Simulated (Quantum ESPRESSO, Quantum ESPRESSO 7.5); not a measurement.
# 2H-MoSe2, 1 layer, rectangular cell: a series in strain along the first axis

Wanted: a table for 2H-MoSe2, 1 layer, rectangular cell against strain along the first axis, and what can be fitted to it.

Program: Quantum ESPRESSO 7.5. Level of theory: plane-wave DFT, PBE, GBRV ultrasoft pseudopotentials. Results are calculated unless marked as measured.

Most raw output is cut from this account.

## 1. The starting structure

The cell holds 6 atoms: 4 Se and 2 Mo. Its edges and angles: a = 3.320 Å, b = 5.750 Å, c = 18.531 Å, α = 90.0°, β = 90.0°, γ = 90.0°. It derives from MoSe2. Vacuum lies along c.

Set-up: Cell and atoms are first relaxed; each strained cell is then held, the other axis too, and the atoms relax in it. A periodic run with 15 Å of vacuum in the starting cell gives the vacuum levels, and bands follow along a path.

Members -2, -1, 0, 1 and 2 took the same steps and show in the table alone.

## 2. Relaxing cell and ions of the reference

What the set-up leaves free in this member is relaxed.

File ref.relax.in:

```
&control
  prefix = 'ref.relax'
  outdir = './out'
  pseudo_dir = './pseudo'
  nstep = 80
  forc_conv_thr = 0.0004
  calculation = 'vc-relax'
  etot_conv_thr = 1e-06
/
&system
  ibrav = 0
  nat = 6
  ntyp = 2
  ecutwfc = 50
  ecutrho = 250
  occupations = 'smearing'
  smearing = 'fd'
  degauss = 0.004
/
&electrons
  conv_thr = 1e-09
  mixing_beta = 0.4
  electron_maxstep = 120
  mixing_mode = 'plain'
/
&ions
/
&cell
  cell_dofree = '2Dxy'
  press_conv_thr = 0.3
/
ATOMIC_SPECIES
  Se  78.9710  se_pbe_v1.uspp.F.UPF
  Mo  95.9500  mo_pbe_v1.uspp.F.UPF
CELL_PARAMETERS angstrom
  3.32000000000000 0.00000000000000 0.00000000000000
  0.00000000000000 5.75040868112867 0.00000000000000
  0.00000000000000 0.00000000000000 18.53106367355032
ATOMIC_POSITIONS crystal
  Se  0.999999999900 0.333333333400 0.404725823197
  Se  0.500000000000 0.833333333400 0.404725823197
  Mo  0.000000000000 0.000000000000 0.500000000000
  Mo  0.500000000000 0.500000000000 0.500000000000
  Se  0.999999999900 0.333333333400 0.595274176803
  Se  0.500000000000 0.833333333400 0.595274176803
K_POINTS automatic
  10 6 1 0 0 0
```

The run is started by

```console
> OMP_NUM_THREADS=1 mpirun -n 4 pw.x -nk 4 -in ref.relax.in > ref.relax.out
```

The job ended after 14 min (4 MPI ranks of Arm Neoverse V1, shared host; peak memory 1.3 GiB).

The steps of the relaxation:

| step | energy less that of the first step (eV) | largest force (eV/Å) | volume (Å³) |
| --- | --- | --- | --- |
| 1 | 0.0000 | 1.3659 | 353.78 |
| 2 | -0.1442 | 0.9730 | 352.07 |
| 3 | -0.2415 | 0.5029 | 350.46 |
| 4 | -0.2722 | 0.0171 | 349.36 |
| 5 | -0.2735 | 0.0208 | 349.89 |
| 6 | -0.2747 | 0.0331 | 350.47 |
| 7 | -0.2761 | 0.0347 | 351.35 |
| 8 | -0.2774 | 0.0224 | 352.67 |
| 9 | -0.2776 | 0.0060 | 353.42 |
| 10 | -0.2776 | 0.0020 | 353.42 |
| 11 | -0.2776 | 0.0020 | 353.42 |

| cell as run | before | after | change |
| --- | --- | --- | --- |
| a (Å) | 3.320 | 3.318 | -0.1 % |
| b (Å) | 5.750 | 5.747 | -0.1 % |

The atoms that moved most (Å, along periodic axes as changes of fractional coordinates times the final cell, across vacuum about the mean position):

| atom | dx | dy | dz | length |
| --- | --- | --- | --- | --- |
| Se6 | 0.000 | 0.000 | -0.096 | 0.096 |
| Se2 | 0.000 | 0.000 | 0.096 | 0.096 |
| Se5 | 0.000 | 0.000 | -0.096 | 0.096 |
| Se1 | 0.000 | 0.000 | 0.096 | 0.096 |

The relaxed structure:

```xyz
6
Lattice="3.3183 0.0000 0.0000 0.0000 5.7475 0.0000 0.0000 0.0000 18.5311" Properties=species:S:1:pos:R:3
Se    3.3183    1.9158    7.5964
Se    1.6592    4.7896    7.5964
Mo    0.0000    0.0000    9.2655
Mo    1.6592    2.8737    9.2655
Se    3.3183    1.9158   10.9346
Se    1.6592    4.7896   10.9346
```

 The last row is no step: it is a fresh SCF in the final cell with a new plane-wave basis, +0 meV from the row before.

Read from the output:

```
free energy  : -6168.6980 eV
Fermi energy : 0.7335 eV
```

## 3. Relaxing the ions, -4 %

File m0.relax.in:

```
&control
  prefix = 'm0.relax'
  outdir = './out'
  pseudo_dir = './pseudo'
  nstep = 40
  forc_conv_thr = 0.0003
  calculation = 'relax'
  tstress = .true.
/
&system
  ibrav = 0
  nat = 6
  ntyp = 2
  ecutwfc = 50
  ecutrho = 250
  occupations = 'smearing'
  smearing = 'fd'
  degauss = 0.002
/
&electrons
  conv_thr = 1e-09
  mixing_beta = 0.4
  electron_maxstep = 120
  mixing_mode = 'plain'
/
&ions
/
ATOMIC_SPECIES
  Se  78.9710  se_pbe_v1.uspp.F.UPF
  Mo  95.9500  mo_pbe_v1.uspp.F.UPF
CELL_PARAMETERS angstrom
  3.18558740832000 0.00000000000000 0.00000000000000
  0.00000000000000 5.74748835500000 0.00000000000000
  0.00000000000000 0.00000000000000 18.53106367400000
ATOMIC_POSITIONS crystal
  Se  0.999999999900 0.333334077800 0.409929228600
  Se  0.500000000000 0.833334166800 0.409929240600
  Mo  0.000000000000 -0.000001680600 0.500000000000
  Mo  0.500000000000 0.499998525100 0.500000000000
  Se  0.999999999900 0.333334077800 0.590070771400
  Se  0.500000000000 0.833334166800 0.590070759400
K_POINTS automatic
  10 6 1 0 0 0
```

The run is started by

```console
> OMP_NUM_THREADS=1 mpirun -n 4 pw.x -nk 4 -in m0.relax.in > m0.relax.out
```

The job ended after 7.4 min (4 MPI ranks; peak memory 1.2 GiB).

The steps of the relaxation:

| step | energy less that of the first step (eV) | largest force (eV/Å) |
| --- | --- | --- |
| 1 | 0.0000 | 0.4250 |
| 2 | -0.0143 | 0.2598 |
| 3 | -0.0215 | 0.0935 |
| 4 | -0.0225 | 0.0331 |
| 5 | -0.0226 | 0.0181 |
| 6 | -0.0226 | 0.0016 |

The atoms that moved most (Å):

| atom | dx | dy | dz | length |
| --- | --- | --- | --- | --- |
| Se2 | 0.000 | -0.005 | -0.023 | 0.024 |
| Se6 | 0.000 | -0.005 | 0.023 | 0.024 |
| Se5 | 0.000 | -0.005 | 0.023 | 0.024 |
| Se1 | 0.000 | -0.005 | -0.023 | 0.024 |
| Mo3 | 0.000 | 0.010 | 0.000 | 0.010 |
| Mo4 | 0.000 | 0.010 | 0.000 | 0.010 |

Final coordinates:

```xyz
6
Lattice="3.1856 0.0000 0.0000 0.0000 5.7475 0.0000 0.0000 0.0000 18.5311" Properties=species:S:1:pos:R:3
Se    3.1856    1.9109    7.5730
Se    1.5928    4.7846    7.5730
Mo    0.0000    0.0099    9.2655
Mo    1.5928    2.8837    9.2655
Se    3.1856    1.9109   10.9580
Se    1.5928    4.7846   10.9580
```

The relaxation lowers the energy by 4 meV an atom.

This step gave:

```
free energy  : -6168.5806 eV
Fermi energy : 1.035 eV
```

## 4. Ground state, -4 %

The self-consistent run of this member.

File m0.scf.in:

```
&control
  prefix = 'm0.scf'
  outdir = './out'
  pseudo_dir = './pseudo'
  calculation = 'scf'
  tprnfor = .true.
/
&system
  ibrav = 0
  nat = 6
  ntyp = 2
  ecutwfc = 40
  ecutrho = 200
  occupations = 'smearing'
  smearing = 'fd'
  degauss = 0.002
  nbnd = 30
/
&electrons
  conv_thr = 1e-09
  mixing_beta = 0.4
  electron_maxstep = 120
  mixing_mode = 'plain'
/
ATOMIC_SPECIES
  Se  78.9710  se_pbe_v1.uspp.F.UPF
  Mo  95.9500  mo_pbe_v1.uspp.F.UPF
CELL_PARAMETERS angstrom
  3.18558740832000 0.00000000000000 0.00000000000000
  0.00000000000000 5.74748835500000 0.00000000000000
  0.00000000000000 0.00000000000000 18.53106367400000
ATOMIC_POSITIONS crystal
  Se  0.999999999900 0.332468824300 0.408667657000
  Se  0.500000000000 0.832468822900 0.408667647600
  Mo  0.000000000000 0.001728978800 0.500000000000
  Mo  0.500000000000 0.501729060500 0.500000000000
  Se  0.999999999900 0.332468824300 0.591332343000
  Se  0.500000000000 0.832468822900 0.591332352400
K_POINTS automatic
  10 6 1 0 0 0
```

The run is started by

```console
> OMP_NUM_THREADS=1 mpirun -n 4 pw.x -nk 4 -in m0.scf.in > m0.scf.out
```

The job ended after 65 s (4 MPI ranks; peak memory 0.84 GiB; 4.3 min of CPU time).

Read from the output:

| Quantity | Value |
| --- | --- |
| free energy | -6168.5518 eV |
| Fermi energy | 1.044 eV |
| valence top, on the run's zero | 0.2936 eV |
| conduction bottom, on the run's zero | 1.827 eV |
| gap by band count | 1.533 eV |

## 5. Potential by pp.x, -4 %

plot_num = 11 writes the bare and Hartree potential, from which vacuum levels or, in a crystal, the mean potential are read.

File m0.pot.in:

```
&inputpp
  prefix = 'm0.scf'
  outdir = './out'
  filplot = 'm0.pot.dat'
  plot_num = 11
/
```

The run is started by

```console
> OMP_NUM_THREADS=1 mpirun -n 4 pp.x -in m0.pot.in > m0.pot.out
```

It took 1.1 s on 4 MPI ranks; peak memory 0.12 GiB; 4.1 s of CPU time.

Read from the output:

```
slope of the potential above                                          : 9.50e-5 eV/Å
upper vacuum line continued to the top atoms, over the valence top    : 5.232 eV
slope of the potential below                                          : -5.97e-5 eV/Å
lower vacuum line continued to the bottom atoms, over the valence top : 5.232 eV
vacuum level at the upper face over the valence top of the mesh       : 5.232 eV
vacuum level at the lower face over the valence top of the mesh       : 5.232 eV
```

Electrostatic potential energy of an electron; zero at the highest filled level of the SCF mesh. Table of potential energy, planar mean by z:

z (Å), potential energy, planar mean (eV) and a bar from the least value:
```
      0.0        5.2 ##############################
      0.5        5.2 ##############################
      1.0        5.2 ##############################
      1.5        5.2 ##############################
      2.0        5.2 ##############################
      2.5        5.2 ##############################
      3.0        5.2 ##############################
      3.5        5.2 ##############################
      4.0        5.2 ##############################
      4.5        5.2 ##############################
      5.0        5.2 ##############################
      5.5        5.1 ##############################
      6.0        4.7 #############################
      6.5        3.0 ############################
      7.0       -4.8 ###################
      7.5      -16.3 ######
      8.0      -10.4 #############
      8.5       -5.9 ##################
      9.0      -20.9 #
      9.5      -22.0 
     10.0       -6.4 #################
     10.5       -9.6 ##############
     11.0      -16.6 ######
     11.5       -5.6 ##################
     12.0        2.7 ###########################
     12.5        4.7 #############################
     13.0        5.1 ##############################
     13.5        5.2 ##############################
     14.0        5.2 ##############################
     14.5        5.2 ##############################
     15.0        5.2 ##############################
     15.5        5.2 ##############################
     16.0        5.2 ##############################
     16.5        5.2 ##############################
     17.0        5.2 ##############################
     17.5        5.2 ##############################
     18.0        5.2 ##############################
```

## 6. Band structure, -4 %

Bands along a path place the edges.

m0.bands.in is the input of step 4 with these lines changed:

```diff
@@ -1,7 +1,6 @@
 &control
-  prefix = 'm0.scf'
+  prefix = 'm0.bands'
   outdir = './out'
   pseudo_dir = './pseudo'
-  calculation = 'scf'
-  tprnfor = .true.
+  calculation = 'bands'
 /
@@ -16,6 +15,6 @@
   degauss = 0.002
-  nbnd = 30
+  nbnd = 32
 /
 &electrons
-  conv_thr = 1e-09
+  conv_thr = 1e-07
   mixing_beta = 0.4
@@ -38,3 +37,8 @@
   Se  0.500000000000 0.832468822900 0.591332352400
-K_POINTS automatic
-  10 6 1 0 0 0
+K_POINTS crystal_b
+5
+  0.0000000000 0.0000000000 0.0000000000 12
+  0.5000000000 0.0000000000 0.0000000000 12
+  0.5000000000 0.5000000000 0.0000000000 12
+  0.0000000000 0.5000000000 0.0000000000 12
+  0.0000000000 0.0000000000 0.0000000000 1
```

The run is started by

```console
> cp -r out/m0.scf.save out/m0.bands.save
> cp out/m0.scf.xml out/m0.bands.xml
> OMP_NUM_THREADS=1 mpirun -n 4 pw.x -nk 4 -in m0.bands.in > m0.bands.out
```

Wall time 2 min (4 MPI ranks); peak memory 0.49 GiB; 7.9 min of CPU time.

Numbers from this step:

```
valence top, on the run's zero       : 0.3073 eV
conduction bottom, on the run's zero : 1.794 eV
gap by band count                    : 1.487 eV
```

Band numbers count within the set of bands kept for display. The electronic bands at the labelled points (eV, zero at the highest filled level of the SCF mesh; v1 is the highest filled band, c1 the lowest empty one):

| point | v4 | v3 | v2 | v1 | c1 | c2 | c3 | c4 |
| --- | --- | --- | --- | --- | --- | --- | --- | --- |
| Γ | -0.91 | -0.86 | -0.50 | -0.20 | 2.08 | 2.38 | 2.88 | 2.99 |
| halfway | -1.58 | -0.87 | -0.71 | -0.09 | 1.75 | 1.76 | 2.12 | 2.39 |
| X | -1.71 | -1.71 | -0.50 | -0.50 | 1.87 | 1.87 | 2.56 | 2.56 |
| halfway | -1.82 | -1.82 | -0.42 | -0.42 | 1.95 | 1.95 | 2.67 | 2.67 |
| S | -0.71 | -0.71 | -0.65 | -0.65 | 2.02 | 2.02 | 2.49 | 2.49 |
| halfway | -1.40 | -1.40 | -0.59 | -0.59 | 1.61 | 1.61 | 2.18 | 2.18 |
| Y | -1.02 | -1.02 | -0.99 | -0.99 | 1.67 | 1.67 | 2.54 | 2.54 |
| halfway | -1.14 | -1.07 | -0.57 | -0.44 | 2.02 | 2.16 | 2.18 | 2.46 |
| Γ | -0.91 | -0.86 | -0.50 | -0.20 | 2.08 | 2.38 | 2.88 | 2.99 |

Along this path the valence top lies between Γ and X and the conduction bottom between Γ and X.

## 7. Relaxation with pw.x, -3 %

File m1.relax.in:

```
&control
  prefix = 'm1.relax'
  outdir = './out'
  pseudo_dir = './pseudo'
  nstep = 40
  forc_conv_thr = 0.0003
  calculation = 'relax'
  tstress = .true.
/
&system
  ibrav = 0
  nat = 6
  ntyp = 2
  ecutwfc = 50
  ecutrho = 250
  occupations = 'smearing'
  smearing = 'fd'
  degauss = 0.002
/
&electrons
  conv_thr = 1e-09
  mixing_beta = 0.4
  electron_maxstep = 120
  mixing_mode = 'plain'
/
&ions
/
ATOMIC_SPECIES
  Se  78.9710  se_pbe_v1.uspp.F.UPF
  Mo  95.9500  mo_pbe_v1.uspp.F.UPF
CELL_PARAMETERS angstrom
  3.21877061049000 0.00000000000000 0.00000000000000
  0.00000000000000 5.74748835500000 0.00000000000000
  0.00000000000000 0.00000000000000 18.53106367400000
ATOMIC_POSITIONS crystal
  Se  0.999999999900 0.333334077800 0.409929228600
  Se  0.500000000000 0.833334166800 0.409929240600
  Mo  0.000000000000 -0.000001680600 0.500000000000
  Mo  0.500000000000 0.499998525100 0.500000000000
  Se  0.999999999900 0.333334077800 0.590070771400
  Se  0.500000000000 0.833334166800 0.590070759400
K_POINTS automatic
  10 6 1 0 0 0
```

The run is started by

```console
> OMP_NUM_THREADS=1 mpirun -n 4 pw.x -nk 4 -in m1.relax.in > m1.relax.out
```

It took 7.3 min on 4 MPI ranks; peak memory 1.2 GiB.

The steps of the relaxation:

| step | energy less that of the first step (eV) | largest force (eV/Å) |
| --- | --- | --- |
| 1 | 0.0000 | 0.3113 |
| 2 | -0.0077 | 0.1936 |
| 3 | -0.0117 | 0.0732 |
| 4 | -0.0124 | 0.0243 |
| 5 | -0.0124 | 0.0133 |
| 6 | -0.0124 | 0.0009 |

The atoms that moved most (Å):

| atom | dx | dy | dz | length |
| --- | --- | --- | --- | --- |
| Se2 | 0.000 | -0.004 | -0.017 | 0.018 |
| Se6 | 0.000 | -0.004 | 0.017 | 0.018 |
| Se5 | 0.000 | -0.004 | 0.017 | 0.018 |
| Se1 | 0.000 | -0.004 | -0.017 | 0.018 |
| Mo3 | 0.000 | 0.007 | 0.000 | 0.007 |
| Mo4 | 0.000 | 0.007 | 0.000 | 0.007 |

Final coordinates:

```xyz
6
Lattice="3.2188 0.0000 0.0000 0.0000 5.7475 0.0000 0.0000 0.0000 18.5311" Properties=species:S:1:pos:R:3
Se    3.2188    1.9121    7.5790
Se    1.6094    4.7858    7.5790
Mo    0.0000    0.0074    9.2655
Mo    1.6094    2.8812    9.2655
Se    3.2188    1.9121   10.9521
Se    1.6094    4.7858   10.9521
```

The relaxation lowers the energy by 2 meV an atom.

Read from the output:

| Item | Value |
| --- | --- |
| free energy | -6168.6340 eV |
| Fermi energy | 0.9655 eV |

## 8. Self-consistent run, -3 %

File m1.scf.in:

```
&control
  prefix = 'm1.scf'
  outdir = './out'
  pseudo_dir = './pseudo'
  calculation = 'scf'
  tprnfor = .true.
/
&system
  ibrav = 0
  nat = 6
  ntyp = 2
  ecutwfc = 40
  ecutrho = 200
  occupations = 'smearing'
  smearing = 'fd'
  degauss = 0.002
  nbnd = 30
/
&electrons
  conv_thr = 1e-09
  mixing_beta = 0.4
  electron_maxstep = 120
  mixing_mode = 'plain'
/
ATOMIC_SPECIES
  Se  78.9710  se_pbe_v1.uspp.F.UPF
  Mo  95.9500  mo_pbe_v1.uspp.F.UPF
CELL_PARAMETERS angstrom
  3.21877061049000 0.00000000000000 0.00000000000000
  0.00000000000000 5.74748835500000 0.00000000000000
  0.00000000000000 0.00000000000000 18.53106367400000
ATOMIC_POSITIONS crystal
  Se  0.999999999900 0.332685400500 0.408989219300
  Se  0.500000000000 0.832685363600 0.408989200600
  Mo  0.000000000000 0.001295870400 0.500000000000
  Mo  0.500000000000 0.501295935200 0.500000000000
  Se  0.999999999900 0.332685400500 0.591010780700
  Se  0.500000000000 0.832685363600 0.591010799400
K_POINTS automatic
  10 6 1 0 0 0
```

The run is started by

```console
> OMP_NUM_THREADS=1 mpirun -n 4 pw.x -nk 4 -in m1.scf.in > m1.scf.out
```

The job ended after 69 s (4 MPI ranks; peak memory 0.86 GiB; 4.6 min of CPU time).

Numbers from this step:

```
free energy                          : -6168.6050 eV
Fermi energy                         : 0.9923 eV
valence top, on the run's zero       : 0.2140 eV
conduction bottom, on the run's zero : 1.778 eV
gap by band count                    : 1.564 eV
```

## 9. Relaxing the ions, 3 %

File m7.relax.in:

```
&control
  prefix = 'm7.relax'
  outdir = './out'
  pseudo_dir = './pseudo'
  nstep = 40
  forc_conv_thr = 0.0003
  calculation = 'relax'
  tstress = .true.
/
&system
  ibrav = 0
  nat = 6
  ntyp = 2
  ecutwfc = 50
  ecutrho = 250
  occupations = 'smearing'
  smearing = 'fd'
  degauss = 0.002
/
&electrons
  conv_thr = 1e-09
  mixing_beta = 0.4
  electron_maxstep = 120
  mixing_mode = 'plain'
/
&ions
/
ATOMIC_SPECIES
  Se  78.9710  se_pbe_v1.uspp.F.UPF
  Mo  95.9500  mo_pbe_v1.uspp.F.UPF
CELL_PARAMETERS angstrom
  3.41786982351000 0.00000000000000 0.00000000000000
  0.00000000000000 5.74748835500000 0.00000000000000
  0.00000000000000 0.00000000000000 18.53106367400000
ATOMIC_POSITIONS crystal
  Se  0.999999999900 0.333334077800 0.409929228600
  Se  0.500000000000 0.833334166800 0.409929240600
  Mo  0.000000000000 -0.000001680600 0.500000000000
  Mo  0.500000000000 0.499998525100 0.500000000000
  Se  0.999999999900 0.333334077800 0.590070771400
  Se  0.500000000000 0.833334166800 0.590070759400
K_POINTS automatic
  10 6 1 0 0 0
```

The run is started by

```console
> OMP_NUM_THREADS=1 mpirun -n 4 pw.x -nk 4 -in m7.relax.in > m7.relax.out
```

Wall time 7.6 min (4 MPI ranks); peak memory 1.3 GiB.

The steps of the relaxation:

| step | energy less that of the first step (eV) | largest force (eV/Å) |
| --- | --- | --- |
| 1 | 0.0000 | 0.2761 |
| 2 | -0.0062 | 0.1880 |
| 3 | -0.0100 | 0.0906 |
| 4 | -0.0110 | 0.0203 |
| 5 | -0.0110 | 0.0105 |
| 6 | -0.0110 | 0.0000 |

The atoms that moved most (Å):

| atom | dx | dy | dz | length |
| --- | --- | --- | --- | --- |
| Se5 | 0.000 | 0.004 | -0.017 | 0.018 |
| Se1 | 0.000 | 0.004 | 0.017 | 0.018 |
| Se2 | 0.000 | 0.004 | 0.017 | 0.018 |
| Se6 | 0.000 | 0.004 | -0.017 | 0.018 |
| Mo4 | 0.000 | -0.007 | 0.000 | 0.007 |
| Mo3 | 0.000 | -0.007 | 0.000 | 0.007 |

The relaxation lowers the energy by 2 meV an atom.

Numbers from this step:

```
free energy  : -6168.6446 eV
Fermi energy : 0.5206 eV
```

(Continued in part 2 of 2.)

[Logs are printed without paths, hosts, clocks, repeated set-up lines and the standing remarks that a program may print on its own settings, such as how far it seeks lower states.]

[Hosts, paths, dates, database ids (printed as entryN), source tags and the programs' standing remarks are cut or masked in the printed files.]

[Maps of the electrostatic potential energy from the unnamed code leave out the sawtooth potential of an applied field or a dipole correction, so their vacuum need not be flat; planar profiles and work functions include it.]
